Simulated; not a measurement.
# LiBr between doped MgSe leads: predicting the conductance at another density

Set-up. Plane waves with PAW datasets, PBE. The stack is MgSe 9 / LiBr 3 planes of MgSe (rock salt 001) and LiBr (rock salt 001). Added electrons are compensated by a uniform background, densities are means over the cell, and G is the conductance at 300 K on a typed mesh. The net has a side of 3.896 Å , chosen from lattice constants near PBE's, with joins as laid. The error is the largest of the program's estimates from energy step, mesh, the leads' potential steps and neutrality.

What is known so far:

```tsv
electrons (cm⁻³)	G (S/m²)	error (%)	lead step (meV)	G over the bare lead's
2e20	4.07e11	65	23	0.012
2e21	1.80e13	39	24	0.13
```

Task: A third run has 5e20 electrons a cm³. Take G ∝ nᵏ through the two rows and predict its conductance.

Working: The power is ln(1.80e13 / 4.07e11) / ln(2e21 / 2e20) = 3.79 / 2.30 = 1.64 (unrounded values). Then G = 4.07e11 × (5e20 / 2e20)^1.64 = 1.84e12 S/m².

What the calculation gave: The run gave 8.71e11 S/m², with an error estimate of 51 %. The prediction is 2.11 times that, too high by a factor of 2.1. A miss of this size lies within the runs' error estimates taken together.

**Limits.** The background also charges the layer, so its barrier shifts with the density. Light carriers are counted roughly on such meshes. No spin-orbit coupling or scattering. The rows shown are chosen by tests on error estimates (under 100 to 120 %), lead steps (under 150 meV, though the program warns over 25), intact interfaces and, for fits, a steady trend in the rows shown; the data set holds 51 series of this kind, and not all pass.

Wall times in the study that this comes from, which may hold more runs than are used here (PBE, cutoff 420 eV), all on 4 threads of Arm Neoverse V2, shared host:

| run | formula | atoms | charge | k-mesh | wall time |
| --- | --- | --- | --- | --- | --- |
| cell relaxation | LiBr | 4 | 0 | 6×6×4 | 1.3 s |
| SCF and bands | LiBr | 4 | 0 | 6×6×6 | 2 s |
| cell relaxation | MgSe | 4 | 0 | 6×6×4 | 2.5 s |
| SCF and bands | MgSe | 4 | 0 | 6×6×6 | 4.7 s |
| SCF and transmission | LiMg3Se3Br | 24 | -0.25078 | 12×12×3 | 15 min |
| SCF and transmission | LiMg3Se3Br | 24 | -1.00313 | 12×12×3 | 12 min |
| SCF and transmission | LiMg3Se3Br | 24 | -0.10031 | 12×12×3 | 16 min |

[Logs are printed without paths, hosts, clocks, repeated set-up lines and the standing remarks that a program may print on its own settings, such as how far it seeks lower states.]
